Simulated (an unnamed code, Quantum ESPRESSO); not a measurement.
# Evanescent states of LiBr, rock salt type, lattice constant set to 5.51 Å, part 3 of 3

Aim: how fast states decay in the gap of LiBr, rock salt type, lattice constant set to 5.51 Å.

Quantum ESPRESSO 7.5; plane-wave DFT, PBE, GBRV ultrasoft pseudopotentials; cross-check by the unnamed code with PAW datasets.

So far. Step 2 (SCF with pw.x): The run needed 8 iterations to bring the estimated error under 1e-09 Ry.

The structure was built from a prototype and need not be the compound's stable phase.

## (4) Complex band structure, with epsproj = 0.01

Level of this step: complex band structure by pwcond; plane-wave DFT, PBE, GBRV ultrasoft pseudopotentials (Quantum ESPRESSO).

How much does a setting matter? One run is repeated with a change.

File cbs.w.in:

```
&inputcond
  outdir = './out'
  prefixl = 'scf'
  band_file = 'cbs.w'
  ikind = 0
  ewind = 4.0
  epsproj = 0.01
  nz1 = 7
  energy0 = 6.9
  denergy = -0.23
/
4
  0.00000000 0.00000000 1.00000000
  0.50000000 0.00000000 1.00000000
  0.50000000 0.50000000 1.00000000
  0.25000000 0.00000000 1.00000000
40
```

Started as:

```
$ OMP_NUM_THREADS=1 mpirun -n 2 pwcond.x -in cbs.w.in > cbs.w.out
```

Numbers of over 12 decimals in the logs are rounded to 6 here.

What it wrote:

```text
[banner, memory and clock lines left out]
Program PWCOND v.7.5 starts
[citation notice left out]

[...]
./out/scf.save/

     IMPORTANT: XC functional enforced from input :
     Exchange-correlation= PBE
                           (   1   4   3   4   0   0   0)
     Any further DFT definition will be discarded
     Please, verify this is what you really want

     Reading collected, re-writing distributed wavefunctions

===== INPUT FILE containing the left lead =====

     GEOMETRY:

     lattice parameter (alat)  =       7.3627  a.u.
     the volume                =     564.4447 (a.u.)^3
     the cross section         =      54.2089 (a.u.)^2
     l of the unit cell        =       1.4142 (alat)
     number of atoms/cell      =            4
     number of atomic types    =            2

     crystal axes: (cart. coord. in units of alat)
               a(1) = (  1.0000  0.0000  0.0000 )
               a(2) = (  0.0000  1.0000  0.0000 )
               a(3) = (  0.0000  0.0000  1.4142 )

   Cartesian axes

     site n.     atom                  positions (alat units)
          1        Li     tau(  1)=(  0.0000  0.0000  1.4142  )
          2        Br     tau(  2)=(  0.5000  0.5000  1.4142  )
          3        Li     tau(  3)=(  0.5000  0.5000  0.7071  )
          4        Br     tau(  4)=(  0.0000  0.0000  0.7071  )

     nr1s                      =           30
     nr2s                      =           30
     nr3s                      =           45
     nr1sx                     =           30
     nr2sx                     =           30
     nr3sx                     =           45
     nr1                       =           36
     nr2                       =           36
     nr3                       =           48
     nr1x                      =           36
     nr2x                      =           36
     nr3x                      =           48

 _______________________________
  Radii of nonlocal spheres:

     type       ibeta     ang. mom.          radius (alat units)
       Li         1         0                    0.2738
       Li         2         0                    0.2738
       Li         3         0                    0.2738
       Li         4         1                    0.2738
       Li         5         1                    0.2738
       Br         1         0                    0.2732
       Br         2         0                    0.2732
       Br         3         1                    0.2732
       Br         4         1                    0.2732
       Br         5         2                    0.2732
       Br         6         2                    0.2732
----- General information -----

----- Complex band structure calculation -----

     nrx                       =           30
     nry                       =           30
     nz1                       =            7

     energy0               =         6.9E+00
     denergy               =        -2.3E-01
     nenergy               =         40
     ecut2d                =         4.0E+01
     ewind                 =         4.0E+00
     epsproj               =         1.0E-02

     number of k_|| points=    4
                       cryst. coord.
        k(    1) = (   0.0000000   0.0000000), wk =   0.2500000
        k(    2) = (   0.5000000   0.0000000), wk =   0.2500000
        k(    3) = (   0.5000000   0.5000000), wk =   0.2500000
        k(    4) = (   0.2500000   0.0000000), wk =   0.2500000
----- Information about left lead -----

     nocros                   =           27
     noins                    =           27
     norb                     =           81
     norbf                    =           81
     nrz                      =           45

      iorb      type   ibeta   ang. mom.   m       position (alat)
        1        1       1        0        1   taunew(   1)=(  0.0000  0.0000  0.0000)
        2        1       2        0        1   taunew(   2)=(  0.0000  0.0000  0.0000)
[...]
81        2       6        2        5   taunew(  81)=(  0.5000  0.5000  1.4142)
 ngper, shell number =          177          27
 ngper, n2d =          177          42
---  E-Ef =    6.9000000  k =    0.0000000   0.0000000
---  ie =          1  ik =          1
 Nchannels of the left tip =            2
 Right moving states:
   k1(2pi/a)   k2(2pi/a)   E-Ef (eV)
   0.3666957  -0.0000000   6.9000000
   0.4322416  -0.0000000   6.9000000
 Left moving states:
   k1(2pi/a)   k2(2pi/a)   E-Ef (eV)
  -0.3666957  -0.0000000   6.9000000
  -0.4322416  -0.0000000   6.9000000

---  E-Ef =    6.6700000  k =    0.0000000   0.0000000
---  ie =          2  ik =          1
 Nchannels of the left tip =            2
 Right moving states:
   k1(2pi/a)   k2(2pi/a)   E-Ef (eV)
   0.2908400  -0.0000000   6.6700000
   0.3949878  -0.0000000   6.6700000
 Left moving states:
   k1(2pi/a)   k2(2pi/a)   E-Ef (eV)
  -0.2908400  -0.0000000   6.6700000
  -0.3949878  -0.0000000   6.6700000
[... further energies and points left out ...]
---  E-Ef =   -1.8400000  k =    0.2500000   0.0000000
---  ie =         39  ik =          4
 Nchannels of the left tip =            1
 Right moving states:
   k1(2pi/a)   k2(2pi/a)   E-Ef (eV)
  -0.3388946   0.0000000  -1.8400000
 Left moving states:
   k1(2pi/a)   k2(2pi/a)   E-Ef (eV)
   0.3388946   0.0000000  -1.8400000

---  E-Ef =   -2.0700000  k =    0.2500000   0.0000000
---  ie =         40  ik =          4
 Nchannels of the left tip =            1
 Right moving states:
   k1(2pi/a)   k2(2pi/a)   E-Ef (eV)
  -0.4345634  -0.0000000  -2.0700000
 Left moving states:
   k1(2pi/a)   k2(2pi/a)   E-Ef (eV)
   0.4345634   0.0000000  -2.0700000

[...]
```

The changed values were drawn from a wide range, not chosen for quality; the comparison shows what they did here together.

Beside the run it was changed from:

| quantity | this run | unchanged run | difference |
| --- | --- | --- | --- |
| peak of the smallest κ at the zone centre (Å⁻¹) | 0.368 | 0.367 | 0.0010 |
| peak of the smallest κ at (1/2, 0) (Å⁻¹) | 0.383 | 0.385 | -0.0020 |
| peak of the smallest κ at (1/2, 1/2) (Å⁻¹) | 0.522 | 0.522 | 0 |

The physical values in this table move by up to 0.52 %.

## (5) Cross-check with the unnamed code

A second code with its own PAW datasets, on the same atoms.

Level of this step: plane-wave DFT, PBE, unnamed-code PAW (unnamed code).

File input.yaml:

```yaml
crystal:
  lattice:
    - [3.8961583643, 0.0, 0.0]
    - [0.0, 3.8961583643, 0.0]
    - [0.0, 0.0, 5.51]
  atoms:
    - { symbol: Li, position: [0.0, 0.0, 0.0] }
    - { symbol: Br, position: [0.5, 0.5, 0.0] }
    - { symbol: Li, position: [0.5, 0.5, 0.5] }
    - { symbol: Br, position: [0.0, 0.0, 0.5] }
kpoints:
  mp_grid: { grid: [6, 6, 6] }
hamiltonian:
  xc: pbe
scf:
  occupations: { method: fixed }
  convergence: { dr2_threshold: 1.0e-09 }
output:
  transmission:
    leads: [[0, 0]]
    kpoints: [[0, 0], [0.5, 0], [0.5, 0.5], [0.25, 0]]
    e_range: [-2.07, 6.9]
    de: 0.23
```

Started as:

```
$ dft run input.yaml --threads 2 --pin off --max-ram 4096MiB --backend cpu --events-out ev --progress --plain --runs-dir out
```

What it wrote:

```text
Engine: dft, aarch64-unknown-linux-gnu
Pseudopotentials: kind: paw
Pseudopotential: Li, paw, valence charge 3, recommended cutoff 420 eV (normal), Li.paw
Pseudopotential: Br, paw, valence charge 7, recommended cutoff 420 eV (normal), Br.paw
Functional definition: PBE
  parameter kappa = 0.804
  parameter beta = 0.066725
  exchange = pbe_x(kappa = kappa, mu = beta*pi^2/3)
  correlation = pbe_c(beta = beta)
Crystal: 4 atoms, lattice volume = 83.642 Å³
Basis set: ecut = 420 eV, 1659 PW (Γ)
Bands: 14, of which v1, the nominal top of the filled ones, is band 10 counted from 1 (9 counted from 0)
Symmetry: 32 space group operations
Space group: Fm-3m (ITA 225), of the structure as read, at distance tolerance 4.4e-5 Å
k-points: 40 of 216
Non-local potential: Li, projectors of the file, l = 0: 3, l = 1: 2, l = 2: 1
Non-local potential: Br, projectors of the file, l = 0: 2, l = 1: 2, l = 2: 2
PAW form: soft (Blöchl's): semilocal exchange-correlation on the pseudo side does not see the compensation charge
PAW one-centre angular grid: Li, 110 points (default); XC on 64 Gauss nodes
PAW one-centre angular grid: Br, 110 points (default); XC on 64 Gauss nodes
Initial density: superposition of atomic densities (neutral atoms: chi_scale 0, normalization atom), corrected by the library's trained network
Initial wavefunctions: pseudopotential atomic-orbital guess
Functional: x = pbe(κ = 0.804, μ = 0.219515), c = pbe(β = 0.066725)
SCF iter   1: F=—  HF=-5981.918832 eV  |F-HF|=—  |Δ(HF+E_count)|=         —  Δρ=3.94e-4  dr2=2.16e-4  ethr=1.77e-3  ⟨swp⟩=5.4  Hψ=2678  notcnv=0  defer=56
preconditioner: auto → none  [insulator: Δε(μ)=4.909 eV  Ē_g=11.740 eV  n_scr=14 (ndim 8)  ℏωp=16.2 eV  f_vac=0.000  ε∞_Penn≈2.9]
SCF iter   2: F=—  HF=-5981.918745 eV  |F-HF|=—  |Δ(HF+E_count)|=   8.67e-5  Δρ=1.37e-4  dr2=1.99e-5  ethr=1.08e-6  ⟨swp⟩=3.4  Hψ=1611  notcnv=0  defer=80
SCF iter   3: F=—  HF=-5981.918734 eV  |F-HF|=—  |Δ(HF+E_count)|=   1.13e-5  Δρ=4.34e-5  dr2=9.14e-7  ethr=9.96e-8  ⟨swp⟩=2.0  Hψ=881  notcnv=0  defer=71
SCF iter   4: F=—  HF=-5981.918736 eV  |F-HF|=—  |Δ(HF+E_count)|=   2.28e-6  Δρ=2.66e-5  dr2=9.02e-7  ethr=4.57e-9  ⟨swp⟩=2.0  Hψ=882  notcnv=0  defer=40
SCF iter   5: F=—  HF=-5981.918736 eV  |F-HF|=—  |Δ(HF+E_count)|=   2.55e-7  Δρ=9.24e-6  dr2=1.01e-7  ethr=4.51e-9  ⟨swp⟩=2.4  Hψ=835  notcnv=0  defer=41
SCF iter   6: F=—  HF=-5981.918736 eV  |F-HF|=—  |Δ(HF+E_count)|=   3.12e-8  Δρ=1.82e-6  dr2=3.53e-9  ethr=5.07e-10  ⟨swp⟩=2.0  Hψ=811  notcnv=0  defer=41
SCF iter   7: F=-5981.918736 eV  HF=-5981.918736 eV  |F-HF|=6.37e-11  |Δ(HF+E_count)|=   1.11e-9  Δρ=3.09e-7  dr2=8.87e-11  ethr=5.00e-12  ⟨swp⟩=5.9  Hψ=2141  notcnv=0
SCF 1 converged in 7 iterations: F = -5981.918736 eV  dr2 = 8.87e-11
  greatest PAW one-centre occupation: 1.000 electrons in one spin orbital (limit 2), on the Li atom at site 2 (counted from 0), in its partial waves of l = 0
transmission: 10 of 40 steps passed
transmission: 20 of 40 steps passed
transmission: 30 of 40 steps passed
transmission: 40 of 40 steps passed
SCF converged after 7 iterations
Free energy (F): -5981.918736 eV
Harris-Foulkes:  -5981.918736 eV  (|F-HF|=6.37e-11)
Internal energy: -5981.918736 eV  (E = F + TS)
E sigma→0 (E₀):  -5981.918736 eV
Fermi energy:    2.003985 eV
--- Per-component energies (eV) ---
  E_band       = -205.012658
  E_kinetic    = 311.126512
  E_local      = -626.101429  (includes V_loc(G=0)·N_el)
  E_nonlocal   = 74.198011
  E_hartree    = 160.499608
  E_xc         = -551.830151
  E_vxc        = -236.552490  (∫ρ·V_xc dr)
  E_paw        = -4535.249309  (= ΣΔE_a)
  E_vpaw       = -48.682675  (= ΣTr[D̂ρ^β])
  E_aug_tail   = 0.000045  (compensation charges beyond the density's cutoff)
  E_ewald      = -814.562024
  E_smearing   = -0.000000  (= −TS)
  E_closure    = -0.000000  (closes the sum)
  Σ components = -5981.918736   (vs F -5981.918736, Δ=0.00e0)
--- Band table (eV; the first three rows and the last of 40) ---
  k-point 0: bands = [... 6 lower, 0.8723, 1.9985, 1.9986, 1.9986, 6.9158, 8.2319, 9.1237, 12.5081]
  k-point 1: bands = [... 6 lower, 0.9373, 1.7432, 1.9100, 1.9100, 7.2907, 8.3683, 9.2510, 11.9905]
  k-point 2: bands = [... 6 lower, 1.1211, 1.1354, 1.6796, 1.6796, 8.2341, 8.7711, 9.6299, 11.0757]
  k-point 39: bands = [... 6 lower, -0.1214, -0.1214, 0.8686, 0.8686, 9.9931, 9.9931, 10.5598, 10.5598]
--- Transmission ---
  basis      : 137 plane waves across, 10 finite elements along
  points     : 4, as listed
  energies   : 40 from -2.070000 to 6.900000 eV about the Fermi level, 0.230000 eV apart; the leads are filled to 2.455897 eV, and channels, transmission and decay are at 2.530000 eV
  crystal 0  : Li2Br2, at the sites [0, 0], period 5.5100 Å: whole cells are its period
    offset         : up to 0.0000 Å between an atom of the period and one for which it stands
    channels       : 0.000000e0 a spin
    conductance    : none, the energies end too early or step too widely for 300 K: set another output.transmission.e_range or a lower de, or, where they end at an eighth of basis.ecutwfc, a higher one
    slowest decay  : 0.3642 /Å at (0.0000, 0.0000)
```

Run time: 24 s. Hardware: 2 threads; peak memory 0.4 GiB; 32 s of CPU time.

This step gave:

* free energy: -5981.9187 eV
* gap by band count: 4.912 eV
* symmetry operations: 32
* slowest decay at the grid energy nearest mid-gap: 0.3642 Å⁻¹
* peak of the smallest κ at the zone centre: 0.3669 Å⁻¹
* energy of the peak at the zone centre: 2.3 eV
* peak of the smallest κ at (1/2, 0): 0.3850 Å⁻¹
* peak of the smallest κ at (1/2, 1/2): 0.5221 Å⁻¹
* peak of the smallest κ at (1/4, 0): 0.4374 Å⁻¹
* valence top, on the run's zero: 2.004 eV

K across = (0, 0) in the cell's reciprocal vectors; values within 0.0025 1/Å of each other count once, columns are sorted by size at each energy, a dash where no further value was kept. The Im kz of the slowest decaying states by energy, zero at the highest filled level of the SCF mesh:

| energy (eV) | decay 1 (Å⁻¹) | decay 2 (Å⁻¹) | decay 3 (Å⁻¹) |
| --- | --- | --- | --- |
| -2.07 | 0.667 | 1.44 | - |
| -1.84 | 0.588 | 1.43 | - |
| -1.61 | 0.491 | 1.41 | - |
| -1.38 | 0.360 | 1.40 | - |
| -1.15 | 0.1 | 1.38 | - |
| -0.92 | 1.36 | 1.48 | - |
| -0.69 | 1.35 | 1.46 | - |
| -0.46 | 1.33 | 1.44 | - |
| -0.23 | 1.31 | 1.42 | - |
| 0.00 | 0.0269 | 0.0458 | 1.30 |
| 0.46 | 0.231 | 0.393 | 1.27 |
| 0.69 | 0.273 | 0.462 | 1.25 |
| 0.92 | 0.303 | 0.515 | 1.23 |
| 1.15 | 0.326 | 0.557 | 1.22 |
| 1.38 | 0.343 | 0.592 | 1.20 |
| 1.61 | 0.355 | 0.621 | 1.19 |
| 1.84 | 0.362 | 0.645 | 1.17 |
| 2.07 | 0.366 | 0.665 | 1.15 |
| 2.30 | 0.367 | 0.683 | 1.14 |
| 2.53 | 0.364 | 0.698 | 1.12 |
| 2.76 | 0.358 | 0.711 | 1.10 |
| 2.99 | 0.349 | 0.722 | 1.07 |
| 3.22 | 0.337 | 0.732 | 1.04 |
| 3.45 | 0.322 | 0.740 | 1.01 |
| 3.68 | 0.303 | 0.747 | 0.974 |
| 3.91 | 0.279 | 0.753 | 0.942 |
| 4.14 | 0.250 | 0.758 | 0.855 |
| 4.37 | 0.213 | 0.763 | 0.778 |
| 4.83 | 0.0858 | 0.645 | 0.770 |
| 5.06 | 0.581 | 0.757 | 0.773 |
| 5.29 | 0.514 | 0.714 | 0.776 |
| 5.52 | 0.442 | 0.668 | 0.780 |
| 5.75 | 0.360 | 0.619 | 0.785 |
| 5.98 | 0.258 | 0.565 | 0.793 |
| 6.21 | 0.0685 | 0.505 | 0.807 |
| 6.44 | 0.437 | 0.851 | 1.24 |
| 6.67 | 0.356 | 0.832 | 1.24 |
| 6.90 | 0.249 | 0.812 | 1.24 |

K across = (0, 0) in the cell's reciprocal vectors. The Re kz of states that move upwards by energy, zero at the highest filled level of the SCF mesh:

| energy (eV) | channel 1 (Å⁻¹) | channel 2 (Å⁻¹) | channel 3 (Å⁻¹) |
| --- | --- | --- | --- |
| -2.07 | 0.433 | - | - |
| -1.61 | 0.564 | - | - |
| -1.15 | -0.455 | - | - |
| -0.69 | -0.330 | 0.521 | 0.521 |
| -0.46 | -0.470 | -0.470 | -0.261 |
| 0.00 | - | - | - |
| 0.46 | - | - | - |
| 0.92 | - | - | - |
| 1.38 | - | - | - |
| 1.84 | - | - | - |
| 2.30 | - | - | - |
| 2.53 | - | - | - |
| 2.99 | - | - | - |
| 3.45 | - | - | - |
| 3.91 | - | - | - |
| 4.37 | - | - | - |
| 4.83 | - | - | - |
| 5.29 | 0.191 | - | - |
| 5.52 | 0.246 | - | - |
| 5.98 | 0.336 | - | - |
| 6.44 | 0.237 | 0.416 | - |
| 6.90 | 0.428 | 0.499 | - |

K across = (1/2, 0) in the cell's reciprocal vectors; values within 0.0025 1/Å of each other count once, columns are sorted by size at each energy, a dash where no further value was kept. The Im kz of the slowest decaying states by energy, zero at the highest filled level of the SCF mesh:

| energy (eV) | decay 1 (Å⁻¹) | decay 2 (Å⁻¹) | decay 3 (Å⁻¹) |
| --- | --- | --- | --- |
| -2.07 | 0.0817 | 1.15 | 1.43 |
| -1.61 | 0.0859 | 1.06 | 1.41 |
| -1.15 | 0.951 | 1.39 | - |
| -0.69 | 0.781 | 1.36 | - |
| -0.46 | 0.616 | 1.35 | - |
| 0.00 | 0.179 | 0.658 | 1.33 |
| 0.46 | 0.275 | 0.799 | 1.30 |
| 0.92 | 0.327 | 0.851 | 1.27 |
| 1.38 | 0.359 | 0.872 | 1.24 |
| 1.84 | 0.377 | 0.877 | 1.21 |
| 2.30 | 0.385 | 0.872 | 1.18 |
| 2.53 | 0.385 | 0.867 | 1.17 |
| 2.99 | 0.380 | 0.851 | 1.14 |
| 3.45 | 0.366 | 0.830 | 1.10 |
| 3.91 | 0.343 | 0.804 | 1.07 |
| 4.37 | 0.309 | 0.773 | 1.03 |
| 4.83 | 0.258 | 0.738 | 0.994 |
| 5.29 | 0.176 | 0.697 | 0.954 |
| 5.52 | 0.0991 | 0.674 | 0.933 |
| 5.98 | 0.623 | 0.887 | - |
| 6.44 | 0.564 | 0.836 | - |
| 6.90 | 0.492 | 0.775 | 1.50 |

K across = (1/2, 1/2) in the cell's reciprocal vectors; values within 0.0025 1/Å of each other count once, columns are sorted by size at each energy, a dash where no further value was kept. Im kz of the slowest decaying states against energy, zero at the highest filled level of the SCF mesh:

| energy (eV) | decay 1 (Å⁻¹) | decay 2 (Å⁻¹) | decay 3 (Å⁻¹) |
| --- | --- | --- | --- |
| -2.07 | 1.13 | - | - |
| -1.84 | 1.15 | - | - |
| -1.38 | 1.22 | - | - |
| -1.15 | 0.540 | 1.37 | - |
| -0.92 | 0.207 | 0.858 | 1.50 |
| -0.46 | 0.343 | 0.913 | - |
| -0.23 | 0.384 | 0.911 | - |
| 0.00 | 0.416 | 0.904 | - |
| 0.46 | 0.461 | 0.883 | - |
| 0.69 | 0.478 | 0.870 | - |
| 0.92 | 0.491 | 0.855 | - |
| 1.38 | 0.510 | 0.824 | - |
| 1.61 | 0.515 | 0.807 | - |
| 1.84 | 0.519 | 0.789 | - |
| 2.30 | 0.522 | 0.751 | - |
| 2.53 | 0.521 | 0.730 | - |
| 2.99 | 0.515 | 0.687 | - |
| 3.22 | 0.510 | 0.664 | - |
| 3.45 | 0.504 | 0.639 | - |
| 3.91 | 0.487 | 0.587 | 1.50 |
| 4.14 | 0.476 | 0.558 | 1.48 |
| 4.37 | 0.464 | 0.528 | 1.45 |
| 4.83 | 0.436 | 0.460 | 1.41 |
| 5.06 | 0.419 | 1.39 | - |
| 5.29 | 0.378 | 0.400 | 1.37 |
| 5.75 | 0.271 | 0.355 | 1.32 |
| 5.98 | 0.196 | 0.328 | 1.30 |
| 6.21 | 0.0526 | 0.296 | 1.27 |
| 6.67 | 0.214 | 1.22 | - |
| 6.90 | 0.151 | 1.20 | - |

K across = (1/4, 0) in the cell's reciprocal vectors; values within 0.0025 1/Å of each other count once, columns are sorted by size at each energy, a dash where no further value was kept. The Im kz of the slowest decaying states by energy, zero at the highest filled level of the SCF mesh:

| energy (eV) | decay 1 (Å⁻¹) | decay 2 (Å⁻¹) | decay 3 (Å⁻¹) |
| --- | --- | --- | --- |
| -2.07 | 0.151 | 0.796 | 1.44 |
| -1.84 | 0.0250 | 0.729 | 1.43 |
| -1.61 | 0.651 | 1.42 | - |
| -1.38 | 0.556 | 1.41 | 1.48 |
| -1.15 | 0.428 | 1.39 | 1.46 |
| -0.92 | 0.112 | 0.208 | 1.38 |
| -0.69 | 0.123 | 1.37 | 1.41 |
| -0.46 | 0.0650 | 1.36 | 1.38 |
| -0.23 | 1.34 | 1.36 | - |
| 0.00 | 0.0808 | 0.149 | 1.33 |
| 0.46 | 0.287 | 0.481 | 1.27 |
| 0.69 | 0.325 | 0.569 | 1.24 |
| 0.92 | 0.354 | 0.639 | 1.21 |
| 1.15 | 0.377 | 0.700 | 1.17 |
| 1.38 | 0.395 | 0.756 | 1.13 |
| 1.61 | 0.409 | 0.814 | 1.08 |
| 1.84 | 0.420 | 0.899 | 0.996 |
| 2.07 | 0.428 | 0.946 | 1.20 |
| 2.30 | 0.433 | 0.943 | 1.19 |
| 2.53 | 0.436 | 0.938 | 1.17 |
| 2.76 | 0.437 | 0.932 | 1.16 |
| 2.99 | 0.436 | 0.924 | 1.14 |
| 3.22 | 0.433 | 0.915 | 1.12 |
| 3.45 | 0.428 | 0.905 | 1.11 |
| 3.68 | 0.420 | 0.895 | 1.09 |
| 3.91 | 0.411 | 0.883 | 1.08 |
| 4.14 | 0.399 | 0.870 | 1.06 |
| 4.37 | 0.384 | 0.856 | 1.05 |
| 4.83 | 0.345 | 0.825 | 0.949 |
| 5.06 | 0.319 | 0.808 | 0.842 |
| 5.29 | 0.286 | 0.753 | 0.790 |
| 5.52 | 0.243 | 0.671 | 0.771 |
| 5.75 | 0.178 | 0.590 | 0.751 |
| 5.98 | 0.504 | 0.730 | 1.07 |
| 6.21 | 0.160 | 0.406 | 0.707 |
| 6.44 | 0.226 | 0.278 | 0.683 |
| 6.67 | 0.257 | 0.658 | 0.932 |
| 6.90 | 0.0719 | 0.275 | 0.631 |

## (6) Worked from the printed numbers

T falls as exp(−2κd). With κ = 0.365 1/Å, 10 Å of barrier pass exp(−2 × 0.365 × 10) = 6.8e-4 of that channel, interfaces aside.

## (7) Outcome

```yaml
gap_on_the_scf_mesh: 4.91 eV
smallest_kappa_at_mid_gap_among_the_four_k_points_at_the_zone_centre: 0.365 Å⁻¹
peak_of_the_smallest_kappa_in_the_stop_band_at_the_zone_centre: 0.367 Å⁻¹
peak_of_the_smallest_kappa_in_the_stop_band_at_1_over_2_0: 0.385 Å⁻¹
peak_of_the_smallest_kappa_in_the_stop_band_at_1_over_2_1_over_2: 0.522 Å⁻¹
peak_of_the_smallest_kappa_in_the_stop_band_at_1_over_4_0: 0.438 Å⁻¹
energy_of_the_peak_at_the_zone_centre_over_the_highest_filled_level: 2.07 eV
peak_at_the_zone_centre_by_dft: 0.367 Å⁻¹
```

In words: With a gap of 4.91 eV on the mesh, the smallest κ at mid-gap among the four k points, at the zone centre is 0.365 Å⁻¹ (PBE, GBRV ultrasoft). For a barrier with the Fermi level at mid-gap the slowest state found, at the zone centre, loses a factor of ten in probability every 3.2 Å or so. Stop bands away from the zone centre are mostly wider than the gap, so their peaks can lie above the conduction bottom. At the zone centre pwcond's peak is 0.367 and the unnamed code's 0.367 1/Å, 0 % apart. The cell is the a/√2 one, turned by 45°, with two primitive cells, so X along [001] folds onto kz = 0. A semilocal gap is too small, often by a third to a half and by more in narrow-gap crystals, so real barriers decay faster. Spin-orbit coupling is left out; depending on the atoms that carry the levels of interest, it can split and shift them by tens to hundreds of meV.

[Logs are printed without paths, hosts, clocks, repeated set-up lines and the standing remarks that a program may print on its own settings, such as how far it seeks lower states.]

[Hosts, paths, dates, database ids (printed as entryN), source tags and the programs' standing remarks are cut or masked in the printed files.]

[Maps of the electrostatic potential energy from the unnamed code leave out the sawtooth potential of an applied field or a dipole correction, so their vacuum need not be flat; planar profiles and work functions include it.]
